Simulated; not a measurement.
# Ir chain started as a zigzag under tension and compression, part 3 of 4

Aim: how do moment and conductance of the Ir chain started as a zigzag follow its length?

DFT PBE, plane waves, PAW; relaxation of a chain's period (the session's first sound run).

So far, conductance of the lead as this run defines it (G₀): step 4 (At a set period, period over the relaxed period 0.88 …) 1.66; step 6 (other starting moments, period over the relaxed period 0.92 …) 1.54. Also absolute moment (μB): step 2 (relaxing the period) 0.585; step 3 (strain along the wire, period over the relaxed period 0.88, k-mesh 1×1×23) 2.17.

## Step 7: Strain along the wire, period over the relaxed period 0.96, k-mesh 1×1×21

This step: DFT PBE, plane waves, PAW; relaxation at a fixed period.

The period is set to 0.96 times the relaxed one and the atoms relax within it: the two rows can move towards or away from each other, so bond angles take up part of the strain.

The cell differs from the one that the last finished run ended in (c 3.685 → 3.845 Å).

Input file input.yaml:

```yaml
crystal:
  lattice:
    - [9.0, 0.0, 0.0]
    - [0.0, 7.5, 0.0]
    - [0.0, 0.0, 3.845402475]
  atoms:
    - { symbol: Ir, position: [0.440196732, 0.5, 0.0], spin: 0.2 }
    - { symbol: Ir, position: [0.559803268, 0.5, 0.5], spin: 0.2 }
magnetization:
  spin_polarized: true
kpoints:
  mp_grid: { grid: [1, 1, 21] }
scf:
  occupations: { method: fermi_dirac, width: 0.05 }
hamiltonian:
  xc: pbe
relax:
  max_steps: 40
```

Launch:

```bash
> dft run input.yaml --threads 4 --pin off --max-ram 8192MiB --backend cpu --events-out ev --progress --plain --runs-dir out
```

Numbers of over 12 decimals in the logs are rounded to 6 here.

What it wrote:

```text
[...]
Crystal: 2 atoms, lattice volume = 259.565 Å³
Basis set: ecut = 420 eV, 5095 PW (Γ), exchange–correlation on 128×108×54 points (8 copies of the dense FFT grid, shifted against one another)
Bands: 22, of which v1, the nominal top of the filled ones, is band 17 counted from 1 (16 counted from 0)
Symmetry: 8 space group operations
[...]
k-points: 11 of 21
[...]
--- Forces (eV/Å), atoms counted from 1 ---
  atom   1  Ir     0.00685896     0.00000000     0.00000000
  atom   2  Ir    -0.00685896     0.00000000     0.00000000
  max |Σ_I F_I| component: 8.67e-19 eV/Å
--- Relaxed structure (5 steps of the walk, 4 accepted, 0 SCFs on fresh bases) ---
  F+E_penalty+E_count = -23864.17834932 eV   max|allowed force component| = 6.859e-3 eV/Å
  atoms:
    - { symbol: Ir, position: [0.436015, 0.5, 0.0] }
    - { symbol: Ir, position: [0.563985, 0.5, 0.5] }
[key lines of the parts left out:]
SCF converged after 2 iterations
Magnetization: 0.3313 μB (17.1656 up, 16.8344 down)
Free energy (F): -23864.178349 eV
Fermi energy:    -1.440709 eV
```

Elapsed: 9.3 s, on 4 threads of Arm Neoverse V2, shared host; peak memory 0.54 GiB; 34 s of CPU time.

The steps of the relaxation:

```
step  energy less that of the first step (eV)  largest force component (eV/Å)
   1                                   0.0000                          1.7527
   2                                   0.0106                          1.6162
   3                                  -0.0625                          0.0991
   4                                  -0.0627                          0.0069
   5                                  -0.0627                          0.0069
```

Relaxation step 2 was tried and not accepted.

Forces are held to the 8 operations that the run works with; a distortion that breaks them can't arise in this run.

The atoms that moved most (Å):

```
atom      dx     dy     dz  length
 Ir1  -0.038  0.000  0.000   0.038
 Ir2   0.038  0.000  0.000   0.038
```

Final coordinates:

```
Ir
1.0
     9.00000    0.00000    0.00000
     0.00000    7.50000    0.00000
     0.00000    0.00000    3.84540
Ir
2
Direct
  0.43602 0.50000 0.00000
  0.56398 0.50000 0.50000
```

The relaxation ends 31 meV an atom lower, with a largest force component of 0.0069 eV/Å.

## Step 8: At a set period, period over the relaxed period 0.96, k-mesh 1×1×21

This step: DFT PBE, plane waves, PAW; channels and complex bands of a perfect chain.

The period is set to 0.96 times the relaxed one: the two rows can move towards or away from each other, so bond angles take up part of the strain.

input.yaml, the sections that differ from step 7:

```yaml
crystal:
  lattice:
    - [9.0, 0.0, 0.0]
    - [0.0, 7.5, 0.0]
    - [0.0, 0.0, 3.845402475]
  atoms:
    - { symbol: Ir, position: [0.4360150269, 0.5, 0.0], spin: 0.12 }
    - { symbol: Ir, position: [0.5639849731, 0.5, 0.5], spin: 0.12 }
output:
  transmission:
    e_range: [-2, 2]
    de: 0.035
    kmesh: [1, 1]
    reduced_basis: true
    leads: [[0, 0]]
  stress: true
# magnetization, kpoints, scf, hamiltonian: as in step 7
# relax: removed
```

What it wrote:

```text
[...]
Crystal: 2 atoms, lattice volume = 259.565 Å³
Basis set: ecut = 420 eV, 5095 PW (Γ)
Bands: 22, of which v1, the nominal top of the filled ones, is band 17 counted from 1 (16 counted from 0)
Symmetry: 8 space group operations
[...]
k-points: 11 of 21
[...]
Starting moments: Σ|m| = 0.24 μB on 2 of 2 sites
[...]
--- Transmission ---
  basis      : 595 plane waves across, 5 finite elements along
  points     : 1, standing for a mesh of 1 x 1
[...]
crystal 0  : Ir2, at the sites [0, 0], period 3.8454 Å: whole cells are its period
[...]
filled         : 6.2 meV under the level at which it is neutral
    channels       : 2.000000e0 up, 3.000000e0 down
[...]
[key lines of the parts left out:]
SCF converged after 16 iterations
Magnetization: 0.3313 μB (17.1656 up, 16.8344 down)
Free energy (F): -23864.178389 eV
Fermi energy:    -1.440752 eV
P = ⅓ Tr σ = 0.9070 GPa (9.070 kbar)
```

The job ended after 47 s (4 threads; peak memory 0.64 GiB; 2.7 min of CPU time).

At the computed energy nearest the Fermi level there are 2 spin-up and 3 spin-down channels, and the thermal average gives 2.48 G₀.

## Step 9: Strain along the wire, period over the relaxed period 1, k-mesh 1×1×20

This step: DFT PBE, plane waves, PAW; relaxation at a fixed period.

The period is set to 1.0 times the relaxed one and the atoms relax within it, as the point of reference.

input.yaml, the sections that differ from step 8:

```yaml
crystal:
  lattice:
    - [9.0, 0.0, 0.0]
    - [0.0, 7.5, 0.0]
    - [0.0, 0.0, 4.0056275781]
  atoms:
    - { symbol: Ir, position: [0.440196732, 0.5, 0.0], spin: 0.2 }
    - { symbol: Ir, position: [0.559803268, 0.5, 0.5], spin: 0.2 }
kpoints:
  mp_grid: { grid: [1, 1, 20] }
relax:
  max_steps: 40
# magnetization, scf, hamiltonian: as in step 8
# output: removed
```

What it wrote:

```text
[...]
Crystal: 2 atoms, lattice volume = 270.380 Å³
Basis set: ecut = 420 eV, 5291 PW (Γ), exchange–correlation on 128×108×54 points (8 copies of the dense FFT grid, shifted against one another)
Bands: 22, of which v1, the nominal top of the filled ones, is band 17 counted from 1 (16 counted from 0)
Symmetry: 8 space group operations
[...]
k-points: 11 of 20
[...]
--- Forces (eV/Å), atoms counted from 1 ---
  atom   1  Ir     0.00003277     0.00000000     0.00000000
  atom   2  Ir    -0.00003277    -0.00000000     0.00000000
  max |Σ_I F_I| component: 1.03e-25 eV/Å
--- Relaxed structure (5 steps of the walk, 3 accepted, 0 SCFs on fresh bases) ---
  F+E_penalty+E_count = -23864.27674612 eV   max|allowed force component| = 3.277e-5 eV/Å
  atoms:
    - { symbol: Ir, position: [0.440298, 0.500000, 0.0] }
    - { symbol: Ir, position: [0.559702, 0.500000, 0.5] }
[key lines of the parts left out:]
SCF converged after 5 iterations
Magnetization: 0.6188 μB (17.3094 up, 16.6906 down)
Free energy (F): -23864.276746 eV
Fermi energy:    -1.810892 eV
```

Elapsed: 7.8 s, on 4 threads; peak memory 0.55 GiB; 29 s of CPU time.

No atom moved by 0.005 Å in the relaxation.

## Step 10: The chain at a fixed length, period over the relaxed period 1, k-mesh 1×1×20

This step: DFT PBE, plane waves, PAW; channels and complex bands of a perfect chain.

The period is set to 1.0 times the relaxed one, as the point of reference.

input.yaml, the sections that differ from step 9:

```yaml
crystal:
  lattice:
    - [9.0, 0.0, 0.0]
    - [0.0, 7.5, 0.0]
    - [0.0, 0.0, 4.0056275781]
  atoms:
    - { symbol: Ir, position: [0.4402980723, 0.5, 0.0], spin: 0.22 }
    - { symbol: Ir, position: [0.5597019277, 0.5, 0.5], spin: 0.22 }
output:
  transmission:
    e_range: [-2, 2]
    de: 0.035
    kmesh: [1, 1]
    reduced_basis: true
    leads: [[0, 0]]
  stress: true
# magnetization, kpoints, scf, hamiltonian: as in step 9
# relax: removed
```

What it wrote:

```text
[...]
Crystal: 2 atoms, lattice volume = 270.380 Å³
Basis set: ecut = 420 eV, 5291 PW (Γ)
Bands: 22, of which v1, the nominal top of the filled ones, is band 17 counted from 1 (16 counted from 0)
Symmetry: 8 space group operations
[...]
k-points: 11 of 20
[...]
Starting moments: Σ|m| = 0.44 μB on 2 of 2 sites
[...]
--- Transmission ---
  basis      : 595 plane waves across, 5 finite elements along
  points     : 1, standing for a mesh of 1 x 1
[...]
crystal 0  : Ir2, at the sites [0, 0], period 4.0056 Å: whole cells are its period
[...]
filled         : 2.9 meV under the level at which it is neutral
    channels       : 2.000000e0 up, 3.000000e0 down
[...]
[key lines of the parts left out:]
SCF converged after 11 iterations
Magnetization: 0.6187 μB (17.3094 up, 16.6906 down)
Free energy (F): -23864.276768 eV
Fermi energy:    -1.810941 eV
P = ⅓ Tr σ = -0.0211 GPa (-0.211 kbar)
```

Wall time 44 s (4 threads); peak memory 0.61 GiB; 2.6 min of CPU time.

At the computed energy nearest the Fermi level there are 2 spin-up and 3 spin-down channels, and the thermal average gives 2.50 G₀.

## Step 11: At a strained period, period over the relaxed period 1.04, k-mesh 1×1×20

This step: DFT PBE, plane waves, PAW; relaxation at a fixed period.

The period is set to 1.04 times the relaxed one and the atoms relax within it: the two rows can move towards or away from each other, so bond angles take up part of the strain.

The cell differs from the one that the last finished run ended in (c 4.006 → 4.166 Å).

input.yaml, the sections that differ from step 10:

```yaml
crystal:
  lattice:
    - [9.0, 0.0, 0.0]
    - [0.0, 7.5, 0.0]
    - [0.0, 0.0, 4.1658526812]
  atoms:
    - { symbol: Ir, position: [0.440196732, 0.5, 0.0], spin: 0.2 }
    - { symbol: Ir, position: [0.559803268, 0.5, 0.5], spin: 0.2 }
relax:
  max_steps: 40
# magnetization, kpoints, scf, hamiltonian: as in step 10
# output: removed
```

What it wrote:

```text
[...]
Crystal: 2 atoms, lattice volume = 281.195 Å³
Basis set: ecut = 420 eV, 5475 PW (Γ), exchange–correlation on 128×108×60 points (8 copies of the dense FFT grid, shifted against one another)
Bands: 22, of which v1, the nominal top of the filled ones, is band 17 counted from 1 (16 counted from 0)
Symmetry: 8 space group operations
[...]
k-points: 11 of 20
[...]
--- Forces (eV/Å), atoms counted from 1 ---
  atom   1  Ir     0.00031620     0.00000000     0.00000000
  atom   2  Ir    -0.00031620     0.00000000     0.00000000
  max |Σ_I F_I| component: 0.00e0 eV/Å
--- Relaxed structure (4 steps of the walk, 3 accepted, 0 SCFs on fresh bases) ---
  F+E_penalty+E_count = -23864.19509228 eV   max|allowed force component| = 3.162e-4 eV/Å
  atoms:
    - { symbol: Ir, position: [0.444073, 0.5, 0.0] }
    - { symbol: Ir, position: [0.555927, 0.5, 0.500000] }
[key lines of the parts left out:]
SCF converged after 5 iterations
Magnetization: 0.8020 μB (17.4010 up, 16.5990 down)
Free energy (F): -23864.195092 eV
Fermi energy:    -2.168540 eV
```

It took 7.2 s on 4 threads; peak memory 0.57 GiB; 27 s of CPU time.

The relaxation ends 21 meV an atom lower, with a largest force component of 3.2e-4 eV/Å.

## Step 12: The chain at a fixed length, period over the relaxed period 1.04, k-mesh 1×1×20

This step: DFT PBE, plane waves, PAW; channels and complex bands of a perfect chain.

The period is set to 1.04 times the relaxed one: the two rows can move towards or away from each other, so bond angles take up part of the strain.

input.yaml, the sections that differ from step 11:

```yaml
crystal:
  lattice:
    - [9.0, 0.0, 0.0]
    - [0.0, 7.5, 0.0]
    - [0.0, 0.0, 4.1658526812]
  atoms:
    - { symbol: Ir, position: [0.4440730031, 0.5, 0.0], spin: 0.28 }
    - { symbol: Ir, position: [0.5559269969, 0.5, 0.5], spin: 0.28 }
output:
  transmission:
    e_range: [-2, 2]
    de: 0.035
    kmesh: [1, 1]
    reduced_basis: true
    leads: [[0, 0]]
  stress: true
# magnetization, kpoints, scf, hamiltonian: as in step 11
# relax: removed
```

What it wrote:

```text
[...]
Crystal: 2 atoms, lattice volume = 281.195 Å³
Basis set: ecut = 420 eV, 5475 PW (Γ)
Bands: 22, of which v1, the nominal top of the filled ones, is band 17 counted from 1 (16 counted from 0)
Symmetry: 8 space group operations
[...]
k-points: 11 of 20
[...]
Starting moments: Σ|m| = 0.56 μB on 2 of 2 sites
[...]
--- Transmission ---
  basis      : 595 plane waves across, 6 finite elements along
  points     : 1, standing for a mesh of 1 x 1
[...]
crystal 0  : Ir2, at the sites [0, 0], period 4.1659 Å: whole cells are its period
[...]
filled         : 0.9 meV under the level at which it is neutral
    channels       : 2.000000e0 up, 3.000000e0 down
[...]
[key lines of the parts left out:]
SCF converged after 11 iterations
Magnetization: 0.8021 μB (17.4010 up, 16.5990 down)
Free energy (F): -23864.195094 eV
Fermi energy:    -2.168540 eV
P = ⅓ Tr σ = -0.8744 GPa (-8.744 kbar)
```

It took 51 s on 4 threads; peak memory 0.69 GiB.

At the computed energy nearest the Fermi level there are 2 spin-up and 3 spin-down channels, and the thermal average gives 2.50 G₀. The change of length costs 0.080 eV a cell and leaves an absolute moment of 0.82 μB a cell.

## Step 13: At a strained period, period over the relaxed period 1.08, k-mesh 1×1×19

This step: DFT PBE, plane waves, PAW; relaxation at a fixed period.

The period is set to 1.08 times the relaxed one and the atoms relax within it: the two rows can move towards or away from each other, so bond angles take up part of the strain.

The cell differs from the one that the last finished run ended in (c 4.166 → 4.326 Å).

input.yaml, the sections that differ from step 12:

```yaml
crystal:
  lattice:
    - [9.0, 0.0, 0.0]
    - [0.0, 7.5, 0.0]
    - [0.0, 0.0, 4.3260777844]
  atoms:
    - { symbol: Ir, position: [0.440196732, 0.5, 0.0], spin: 0.2 }
    - { symbol: Ir, position: [0.559803268, 0.5, 0.5], spin: 0.2 }
kpoints:
  mp_grid: { grid: [1, 1, 19] }
relax:
  max_steps: 40
# magnetization, scf, hamiltonian: as in step 12
# output: removed
```

What it wrote:

```text
[...]
Crystal: 2 atoms, lattice volume = 292.010 Å³
Basis set: ecut = 420 eV, 5709 PW (Γ), exchange–correlation on 128×108×60 points (8 copies of the dense FFT grid, shifted against one another)
Bands: 22, of which v1, the nominal top of the filled ones, is band 17 counted from 1 (16 counted from 0)
Symmetry: 8 space group operations
[...]
k-points: 10 of 19
[...]
--- Forces (eV/Å), atoms counted from 1 ---
  atom   1  Ir     0.00149256     0.00000000     0.00000000
  atom   2  Ir    -0.00149256     0.00000000     0.00000000
  max |Σ_I F_I| component: 0.00e0 eV/Å
--- Relaxed structure (6 steps of the walk, 5 accepted, 0 SCFs on fresh bases) ---
  F+E_penalty+E_count = -23863.95426632 eV   max|allowed force component| = 1.493e-3 eV/Å
  atoms:
    - { symbol: Ir, position: [0.447430, 0.5, 0.0] }
    - { symbol: Ir, position: [0.552570, 0.5, 0.5] }
[key lines of the parts left out:]
SCF converged after 2 iterations
Magnetization: 1.0156 μB (17.5078 up, 16.4922 down)
Free energy (F): -23863.954266 eV
Fermi energy:    -2.479581 eV
```

The job ended after 10 s (4 threads; peak memory 0.57 GiB; 39 s of CPU time).

The relaxation ends 62 meV an atom lower, with a largest force component of 0.0015 eV/Å.

## Step 14: At a set period, period over the relaxed period 1.08, k-mesh 1×1×19

This step: DFT PBE, plane waves, PAW; channels and complex bands of a perfect chain.

The period is set to 1.08 times the relaxed one: the two rows can move towards or away from each other, so bond angles take up part of the strain.

input.yaml, the sections that differ from step 13:

```yaml
crystal:
  lattice:
    - [9.0, 0.0, 0.0]
    - [0.0, 7.5, 0.0]
    - [0.0, 0.0, 4.3260777844]
  atoms:
    - { symbol: Ir, position: [0.4474296728, 0.5, 0.0], spin: 0.35 }
    - { symbol: Ir, position: [0.5525703272, 0.5, 0.5], spin: 0.35 }
output:
  transmission:
    e_range: [-2, 2]
    de: 0.035
    kmesh: [1, 1]
    reduced_basis: true
    leads: [[0, 0]]
  stress: true
# magnetization, kpoints, scf, hamiltonian: as in step 13
# relax: removed
```

What it wrote:

```text
[...]
Crystal: 2 atoms, lattice volume = 292.010 Å³
Basis set: ecut = 420 eV, 5709 PW (Γ)
Bands: 22, of which v1, the nominal top of the filled ones, is band 17 counted from 1 (16 counted from 0)
Symmetry: 8 space group operations
[...]
k-points: 10 of 19
[...]
Starting moments: Σ|m| = 0.7 μB on 2 of 2 sites
[...]
--- Transmission ---
  basis      : 595 plane waves across, 6 finite elements along
  points     : 1, standing for a mesh of 1 x 1
[...]
crystal 0  : Ir2, at the sites [0, 0], period 4.3261 Å: whole cells are its period
[...]
filled         : 0.7 meV over the level at which it is neutral
    channels       : 2.000000e0 up, 3.000000e0 down
[...]
[key lines of the parts left out:]
SCF converged after 11 iterations
Magnetization: 1.0156 μB (17.5078 up, 16.4922 down)
Free energy (F): -23863.954277 eV
Fermi energy:    -2.479613 eV
P = ⅓ Tr σ = -1.5852 GPa (-15.852 kbar)
```

Elapsed: 41 s, on 4 threads; peak memory 0.62 GiB; 2.4 min of CPU time.

At the computed energy nearest the Fermi level there are 2 spin-up and 3 spin-down channels, and the thermal average gives 2.50 G₀. The change of length costs 0.320 eV a cell and leaves an absolute moment of 1.03 μB a cell.

## Step 15: Strain along the wire, period over the relaxed period 1.13, k-mesh 1×1×18

This step: DFT PBE, plane waves, PAW; relaxation at a fixed period.

The period is set to 1.13 times the relaxed one and the atoms relax within it: the two rows can move towards or away from each other, so bond angles take up part of the strain.

The cell differs from the one that the last finished run ended in (c 4.326 → 4.526 Å).

input.yaml, the sections that differ from step 14:

```yaml
crystal:
  lattice:
    - [9.0, 0.0, 0.0]
    - [0.0, 7.5, 0.0]
    - [0.0, 0.0, 4.5263591633]
  atoms:
    - { symbol: Ir, position: [0.440196732, 0.5, 0.0], spin: 0.2 }
    - { symbol: Ir, position: [0.559803268, 0.5, 0.5], spin: 0.2 }
kpoints:
  mp_grid: { grid: [1, 1, 18] }
relax:
  max_steps: 40
# magnetization, scf, hamiltonian: as in step 14
# output: removed
```

What it wrote:

```text
[...]
Crystal: 2 atoms, lattice volume = 305.529 Å³
Basis set: ecut = 420 eV, 5981 PW (Γ), exchange–correlation on 128×108×64 points (8 copies of the dense FFT grid, shifted against one another)
Bands: 22, of which v1, the nominal top of the filled ones, is band 17 counted from 1 (16 counted from 0)
Symmetry: 8 space group operations
[...]
k-points: 10 of 18
[...]
--- Forces (eV/Å), atoms counted from 1 ---
  atom   1  Ir    -0.00089498     0.00000000     0.00000000
  atom   2  Ir     0.00089498     0.00000000     0.00000000
  max |Σ_I F_I| component: 2.17e-19 eV/Å
--- Relaxed structure (9 steps of the walk, 8 accepted, 0 SCFs on fresh bases) ---
  F+E_penalty+E_count = -23863.47338843 eV   max|allowed force component| = 8.950e-4 eV/Å
  atoms:
    - { symbol: Ir, position: [0.451002, 0.5, 0.0] }
    - { symbol: Ir, position: [0.548998, 0.5, 0.500000] }
[key lines of the parts left out:]
SCF converged after 5 iterations
Magnetization: 1.2126 μB (17.6063 up, 16.3937 down)
Free energy (F): -23863.473388 eV
Fermi energy:    -2.812690 eV
```

Elapsed: 19 s, on 4 threads; peak memory 0.59 GiB.

The relaxation ends 113 meV an atom lower, with a largest force component of 8.9e-4 eV/Å.

[end of part 3 of 4]

[Logs are printed without paths, hosts, clocks, repeated set-up lines and the standing remarks that a program may print on its own settings, such as how far it seeks lower states.]

[Hosts, paths, dates, database ids (printed as entryN), source tags and the programs' standing remarks are cut or masked in the printed files.]
